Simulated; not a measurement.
# Simulated STM of 1 layer of PbS on Au(100), part 3 of 3

Wanted: filled- and empty-state images of 1 layer of PbS on Au(100).

Plane-wave DFT, PBE-D3(BJ), built-in PAW (the session's first sound run).

So far, work function, upper face (eV): step 2 (relaxing the slab) 3.93.

## Step 3: Images and spectra (continued)

Level of this step: plane-wave DFT, PBE-D3(BJ), built-in PAW; Tersoff-Hamann images.

Band density in the ca plane at fractional y = 0.000, with atoms of Au and Pb within 0.2 Å of it.

Ten even steps from '0' (-0.01 Å⁻³) to '9' (0.65 Å⁻³), each cell a mean:
```
00000168851000001354200000000000000000000000
00000134430000000222100000000000000000000000
01100001100000000011000000000000000000000000
24431000000232310000000000000000000000000000
46852000000376620000000000000000000000000000
37952000000268520000000000000000000000000000
35651000000364520000000000000000000000000000
12210000000111100000000000000000000000000000
00000012210000000111100000000000000000000000
00000166751000000343100000000000000000000000
00000149930000001375200000000000000000000000
```
Columns run along c (16.0 Å, from fractional 0.31 to 0.93 of the cell), rows up along a (4.2 Å). Atoms in or near the plane, at fractional coordinates: Au at (0.33, 0.50), Au at (0.41, 0.00), Au at (0.49, 0.50), Au at (0.56, 0.00), Pb at (0.67, 0.00).

By hand: a state at energy E under a flat barrier decays with κ = 0.512 √(barrier in eV) Å⁻¹. For the window at +0.3 V the mean barrier is 3.97 − (+0.15) = 3.82 eV, so κ = 1.00 Å⁻¹ for states at the zone centre; the fit gives 1.13 Å⁻¹. It is larger, as for states with momentum along the surface, which decay faster.

Over the biases and setpoints the corrugation runs from 0.25 to 1.3 Å.

## Step 4: Varying the input

A run with a changed input: it repeats the earlier run that gave the images with kpoints.mp_grid.grid from [14, 14, 1] to [4, 4, 1]; its output block differs too.

File input.yaml:

```yaml
crystal:
  lattice:
    - [4.20021428, 0.0, 0.0]
    - [0.0, 4.20021428, 0.0]
    - [0.0, 0.0, 25.72]
  atoms:
    - { symbol: Au, position: [0.0, 0.5, 0.3304821151] }
    - { symbol: Au, position: [0.5, 0.0, 0.3304821151] }
    - { symbol: Au, position: [0.0, 0.0, 0.4097978227] }
    - { symbol: Au, position: [0.5, 0.5, 0.4097978227] }
    - { symbol: Au, position: [0.0, 0.5, 0.4871174599] }
    - { symbol: Au, position: [0.5, 0.0, 0.4871174599] }
    - { symbol: Au, position: [0.0, 0.0, 0.5614908325] }
    - { symbol: Au, position: [0.5, 0.5, 0.5700215734] }
    - { symbol: S, position: [0.5, 0.5, 0.6654653612] }
    - { symbol: Pb, position: [0.0, 0.0, 0.6686206887] }
kpoints:
  mp_grid: { grid: [4, 4, 1] }
hamiltonian:
  xc: pbe
  dispersion: d3bj
scf:
  occupations: { method: fermi_dirac, width: 0.05 }
  convergence: { dr2_threshold: 1.0e-09 }
  n_extra_bands: 22
efield:
  axis: 3
  dipole_correction: true
  ramp_position: 0.97
  ramp_width: 0.06
output:
  band_densities: [{ e_range: [-1.0, 0] }, { e_range: [0, 1.0] }]
  write_potential: true
  write_density: true
  volumetric_format: npy
```

Launch:

```
$ dft run input.yaml --threads 4 --pin off --max-ram 6144MiB --backend cpu --events-out ev --progress --plain --runs-dir out
```

Numbers of over 12 decimals in the logs are rounded to 6 here.

What it wrote:

```text
[...]
Crystal: 10 atoms, lattice volume = 453.747 Å³
Basis set: ecut = 420 eV, 8769 PW (Γ)
Bands: 108, of which v1, the nominal top of the filled ones, is band 86 counted from 1 (85 counted from 0)
Symmetry: 8 space group operations
[...]
k-points: 6 of 16
[...]
SCF iter   1: F=—  HF=-118007.016725 eV  |F-HF|=—  |Δ(HF+E_count)|=         —  Δρ=3.57e-3  dr2=8.32e-1  ethr=1.77e-3  p=0.055 e·Å  D=2.20e-2 V/Å  ΔV_dip=-0.57 eV  dr2_dipole=1.67e-1  V_vac-E_F(+/−)=4.18/4.74 eV  ⟨swp⟩=6.5  Hψ=2664  notcnv=0  defer=52
[...]
SCF iter  12: F=-118006.972897 eV  HF=-118006.972897 eV  |F-HF|=9.75e-10  |Δ(HF+E_count)|=   4.47e-9  Δρ=2.37e-7  dr2=3.19e-10  ethr=1.00e-12  p=0.112 e·Å  D=4.47e-2 V/Å  ΔV_dip=-1.15 eV  dr2_dipole=7.25e-11  V_vac-E_F(+/−)=4.05/5.21 eV  ⟨swp⟩=16.8  Hψ=3095  notcnv=0
SCF 1 converged in 12 iterations: F = -118006.972897 eV  dr2 = 3.19e-10
[...]
SCF converged after 12 iterations
Free energy (F): -118006.972897 eV
[...]
Internal energy: -118006.946731 eV  (E = F + TS)
E sigma→0 (E₀):  -118006.959814 eV
Entropy (-TS):   -0.026166 eV (-2.617 meV/atom)
Fermi energy:    4.355045 eV
Dipole field:    D = 0.044753 V/Å  (p = 0.112220 e·Å, saw-weighted, corrected)
Work function:   Φ+ = 4.0542 eV   Φ− = 5.2052 eV
[...]
--- Band table (eV; the first three rows and the last of 6) ---
  k-point 0: bands = [... 82 lower, 2.6775, 2.7062, 3.1798, 5.1490, 6.1674, 6.4328, 6.4328, 7.4200, ... 18 higher]
  k-point 1: bands = [... 82 lower, 2.7910, 2.9020, 3.5315, 3.8382, 4.8463, 5.8667, 6.3944, 7.3287, ... 18 higher]
  k-point 2: bands = [... 82 lower, 2.8112, 3.1291, 3.6024, 3.8665, 4.2689, 5.1806, 5.7656, 6.0109, ... 18 higher]
  k-point 5: bands = [... 82 lower, 3.7487, 4.0528, 4.0991, 4.0991, 4.4508, 4.4508, 4.5626, 4.5775, ... 18 higher]
--- Band densities, each state counted as filled ---
  window                                       electrons  max residual (eV)  cut levels
  e_range: [-1, 0]                              4.250000             2.7e-6           0
  e_range: [0, 1]                               3.000000             4.2e-5           0
```

The job ended after 11 s (4 threads of Arm Neoverse V1, shared host; peak memory 1.2 GiB; 42 s of CPU time).

```
                                    quantity  this run  earlier run  difference
              work function, upper face (eV)     4.054        3.969       0.085
              work function, lower face (eV)     5.205        5.095        0.11
               dipole along the normal (e·Å)    0.1122       0.1098      0.0024
                decay constant at -1 V (Å⁻¹)     1.223        1.226     -0.0031
corrugation at -1 V, setpoint from 2.5 Å (Å)    0.8207       0.8258     -0.0051
                decay constant at +1 V (Å⁻¹)     1.032        1.040     -0.0089
corrugation at +1 V, setpoint from 2.5 Å (Å)     1.151       0.9265        0.22
```

What moves beyond 0.01 in its unit (for the dipole 0.5 % and 5e-5 e·Å, for corrugations under 0.1 Å a tenth of their size): corrugation at +1 V, setpoint from 2.5 Å (+0.225 Å), work function, lower face (+0.11 eV), work function, upper face (+0.085 eV) and dipole along the normal (+0.00241 e·Å).

The change shows in the results, which are not taken further.

## Step 5: The same run with other settings: efield.ramp_width = 0.15

Another changed input: it repeats the earlier run that gave the images with efield.ramp_width from 0.06 to 0.15; its output block differs too.

input.yaml, as its differences from that of step 4:

```diff
@@ -17,3 +17,3 @@
 kpoints:
-  mp_grid: { grid: [4, 4, 1] }
+  mp_grid: { grid: [14, 14, 1] }
 hamiltonian:
@@ -29,3 +29,3 @@
   ramp_position: 0.97
-  ramp_width: 0.06
+  ramp_width: 0.15
 output:
```

What it wrote:

```text
[...]
Crystal: 10 atoms, lattice volume = 453.747 Å³
Basis set: ecut = 420 eV, 8769 PW (Γ)
Bands: 108, of which v1, the nominal top of the filled ones, is band 86 counted from 1 (85 counted from 0)
Symmetry: 8 space group operations
[...]
k-points: 36 of 196
[...]
SCF iter   1: F=—  HF=-118007.049403 eV  |F-HF|=—  |Δ(HF+E_count)|=         —  Δρ=3.07e-3  dr2=6.94e-1  ethr=1.77e-3  p=0.059 e·Å  D=2.34e-2 V/Å  ΔV_dip=-0.60 eV  dr2_dipole=1.34e-1  V_vac-E_F(+/−)=4.10/4.70 eV  ⟨swp⟩=6.4  Hψ=15793  notcnv=0  defer=366
[...]
SCF iter  10: F=-118007.017625 eV  HF=-118007.017625 eV  |F-HF|=2.18e-10  |Δ(HF+E_count)|=   2.76e-9  Δρ=2.91e-7  dr2=5.77e-10  ethr=1.00e-12  p=0.110 e·Å  D=4.38e-2 V/Å  ΔV_dip=-1.13 eV  dr2_dipole=5.83e-11  V_vac-E_F(+/−)=3.97/5.10 eV  ⟨swp⟩=15.8  Hψ=18604  notcnv=0
SCF 1 converged in 10 iterations: F = -118007.017625 eV  dr2 = 5.77e-10
[...]
SCF converged after 10 iterations
Free energy (F): -118007.017625 eV
[...]
Internal energy: -118006.990229 eV  (E = F + TS)
E sigma→0 (E₀):  -118007.003927 eV
Entropy (-TS):   -0.027396 eV (-2.740 meV/atom)
Fermi energy:    4.479831 eV
Dipole field:    D = 0.043792 V/Å  (p = 0.109811 e·Å, saw-weighted, corrected)
Work function:   Φ+ = 3.9692 eV   Φ− = 5.0954 eV
[...]
--- Band table (eV; the first three rows and the last of 36) ---
  k-point 0: bands = [... 82 lower, 2.7756, 2.8282, 3.2580, 5.2090, 6.2397, 6.5126, 6.5126, 7.4806, ... 18 higher]
  k-point 1: bands = [... 82 lower, 2.7884, 2.9737, 3.1868, 5.2924, 5.9047, 6.3105, 6.6849, 7.5455, ... 18 higher]
  k-point 2: bands = [... 82 lower, 2.7297, 3.0235, 3.3055, 4.9717, 5.5118, 6.0616, 7.1386, 7.1626, ... 18 higher]
  k-point 35: bands = [... 82 lower, 3.8359, 4.1475, 4.1696, 4.1696, 4.5435, 4.5435, 4.6432, 4.6621, ... 18 higher]
--- Band densities, each state counted as filled ---
  window                                       electrons  max residual (eV)  cut levels
  e_range: [-1, 0]                              3.734694             3.9e-6           0
  e_range: [0, 1]                               2.979592             1.0e-4           0
```

Wall time 74 s (4 threads); peak memory 2.4 GiB.

Tip height over the top atom over a1 and a2. Constant current at the density 5.164e-04 e/Å^3, sample bias -1 V.

Ten even steps from '_' (2.04 Å) to '@' (2.86 Å), each cell a mean:
```
@@@@@@@@@@%%####**++==--::..______..::--==++**####%%@@@@@@@@
@@@@@@@@%%%%##****++==--::..______..::--==++****##%%%%@@@@@@
@@@@%%%%%%####**++====--::::......::::--====++**####%%%%%%@@
%%%%%%######**++++====----::::::::::----====++++**######%%%%
########****++++======------------------======++++****######
********++++++==================================++++++******
============================================================
----------------========++++++++++++++========--------------
....::::::::----======++++++++++++++++++======----::::::::..
______....::----====++++++++++**++++++++++====----::....____
______....::::--====++++++++******++++++++====--::::....____
______....::----====++++++++******++++++++====----::....____
........::::----======++++++++++++++++++======----::::......
::::------------======++++++++++++++++++======------------::
============================================================
**++++++++++======================================++++++++++
######******++++======------------------======++++******####
%%%%%%####****++++==------::::::::::------==++++****####%%%%
%%%%%%%%%%####**++====--::::......::::--====++**####%%%%%%%%
@@@@@@@@%%%%##****++==--::....__....::--==++****##%%%%@@@@@@
@@@@@@@@@@%%####**++==--::..______..::--==++**####%%@@@@@@@@
@@@@@@@@@@%%%%##**++==--..__________..--==++**##%%%%@@@@@@@@
```
Columns: a1 from 0 to 0.967; rows upwards: a2 from 0 to 0.967.

Tip height over the top atom over a1 and a2. Constant current at the density 1.072e-03 e/Å^3, sample bias +1 V.

Ten even steps from '_' (2.03 Å) to '@' (2.95 Å), each cell a mean:
```
@@@@@@@@@@%%%%##**++==--::..______..::--==++**##%%%%@@@@@@@@
@@@@@@@@%%%%####**++==--::..______..::--==++**####%%%%@@@@@@
@@@@@@%%%%%%##****++==--::..______..::--==++****##%%%%%%@@@@
%%%%%%%%####****++==--::..__________..::--==++****####%%%%%%
##########****++==--::....__________....::--==++****########
**********++====--::::..______________..::::--====++********
++++++++====----::......______________......::----====++++++
======------::::......__________________......::::------====
::::::::......____________..........____________......::::::
........________________..............________________......
________________________..............______________________
......__________________..............__________________....
::::::........____________..........____________........::::
--------::::::......______________________......::::::------
++++++======--::::....__________________....::::--======++++
********++++==----::....______________....::----==++++******
########****++++==--::....__________....::--==++++****######
%%%%%%%%####****++==--::..__________..::--==++****####%%%%%%
@@@@%%%%%%####**++++==::....______....::==++++**####%%%%%%@@
@@@@@@@@%%%%####**++==--::..______..::--==++**####%%%%@@@@@@
@@@@@@@@@@%%%%##**++==--::..______..::--==++**##%%%%@@@@@@@@
@@@@@@@@@@%%%%##**++++--::..______..::--++++**##%%%%@@@@@@@@
```
Columns: a1 from 0 to 0.967; rows upwards: a2 from 0 to 0.967.

```
                                    quantity  this run  earlier run  difference
              work function, upper face (eV)     3.969        3.969      6.4e-6
              work function, lower face (eV)     5.095        5.095     -3.7e-5
               dipole along the normal (e·Å)    0.1098       0.1098      1.4e-6
                decay constant at -1 V (Å⁻¹)     1.226        1.226     -5.1e-6
corrugation at -1 V, setpoint from 2.5 Å (Å)    0.8258       0.8258     -5.3e-7
                decay constant at +1 V (Å⁻¹)     1.040        1.040     -2.2e-5
corrugation at +1 V, setpoint from 2.5 Å (Å)    0.9265       0.9265      8.8e-8
```

Nothing in the table moves by 0.01 in its unit (for the dipole 0.5 % and 5e-5 e·Å).

## Step 6: Summary of results

```json
{"work function": "3.97 eV", "filled states, sample bias -0.3 V, setpoint the mean density at 2.5 Å": "corrugation 1.3 Å, highest over Pb", "filled states, sample bias -0.3 V, setpoint the mean density at 4 Å": "corrugation 0.66 Å, highest over Pb", "filled states, sample bias -1 V, setpoint the mean density at 2.5 Å": "corrugation 0.83 Å, highest over Pb", "filled states, sample bias -1 V, setpoint the mean density at 4 Å": "corrugation 0.34 Å, highest over Pb", "filled states, sample bias -2 V, setpoint the mean density at 2.5 Å": "corrugation 0.60 Å, highest over Pb", "filled states, sample bias -2 V, setpoint the mean density at 4 Å": "corrugation 0.25 Å, highest over Pb", "empty states, sample bias +0.3 V, setpoint the mean density at 2.5 Å": "corrugation 0.87 Å, highest over Pb", "empty states, sample bias +0.3 V, setpoint the mean density at 4 Å": "corrugation 0.39 Å, highest over Pb", "empty states, sample bias +1 V, setpoint the mean density at 2.5 Å": "corrugation 0.93 Å, highest over Pb", "empty states, sample bias +1 V, setpoint the mean density at 4 Å": "corrugation 0.60 Å, highest over Pb", "empty states, sample bias +2 V, setpoint the mean density at 2.5 Å": "corrugation 1.0 Å, highest over Pb", "empty states, sample bias +2 V, setpoint the mean density at 4 Å": "corrugation 0.51 Å, highest over Pb"}
```

In words: The bright spots lie over Pb in the filled states and over Pb in the empty states, with corrugations from 0.25 to 1.3 Å. Between 3 and 5 Å the density falls as exp(−2κz) with κ from 0.87 to 1.26 Å⁻¹, so the current drops by a factor of 5.7 to 12 per ångström. The Tersoff-Hamann model takes an s-wave tip and leaves out forces between tip and sample. Images nearer than 3 Å are at the edge of what it can describe. The metal is strained in the plane to fit the layer, and one registry was run. Spin-orbit coupling is left out, which matters for the bands of elements this heavy.

[Logs are printed without paths, hosts, clocks, repeated set-up lines and the standing remarks that a program may print on its own settings, such as how far it seeks lower states.]

[Hosts, paths, dates, database ids (printed as entryN), source tags and the programs' standing remarks are cut or masked in the printed files.]
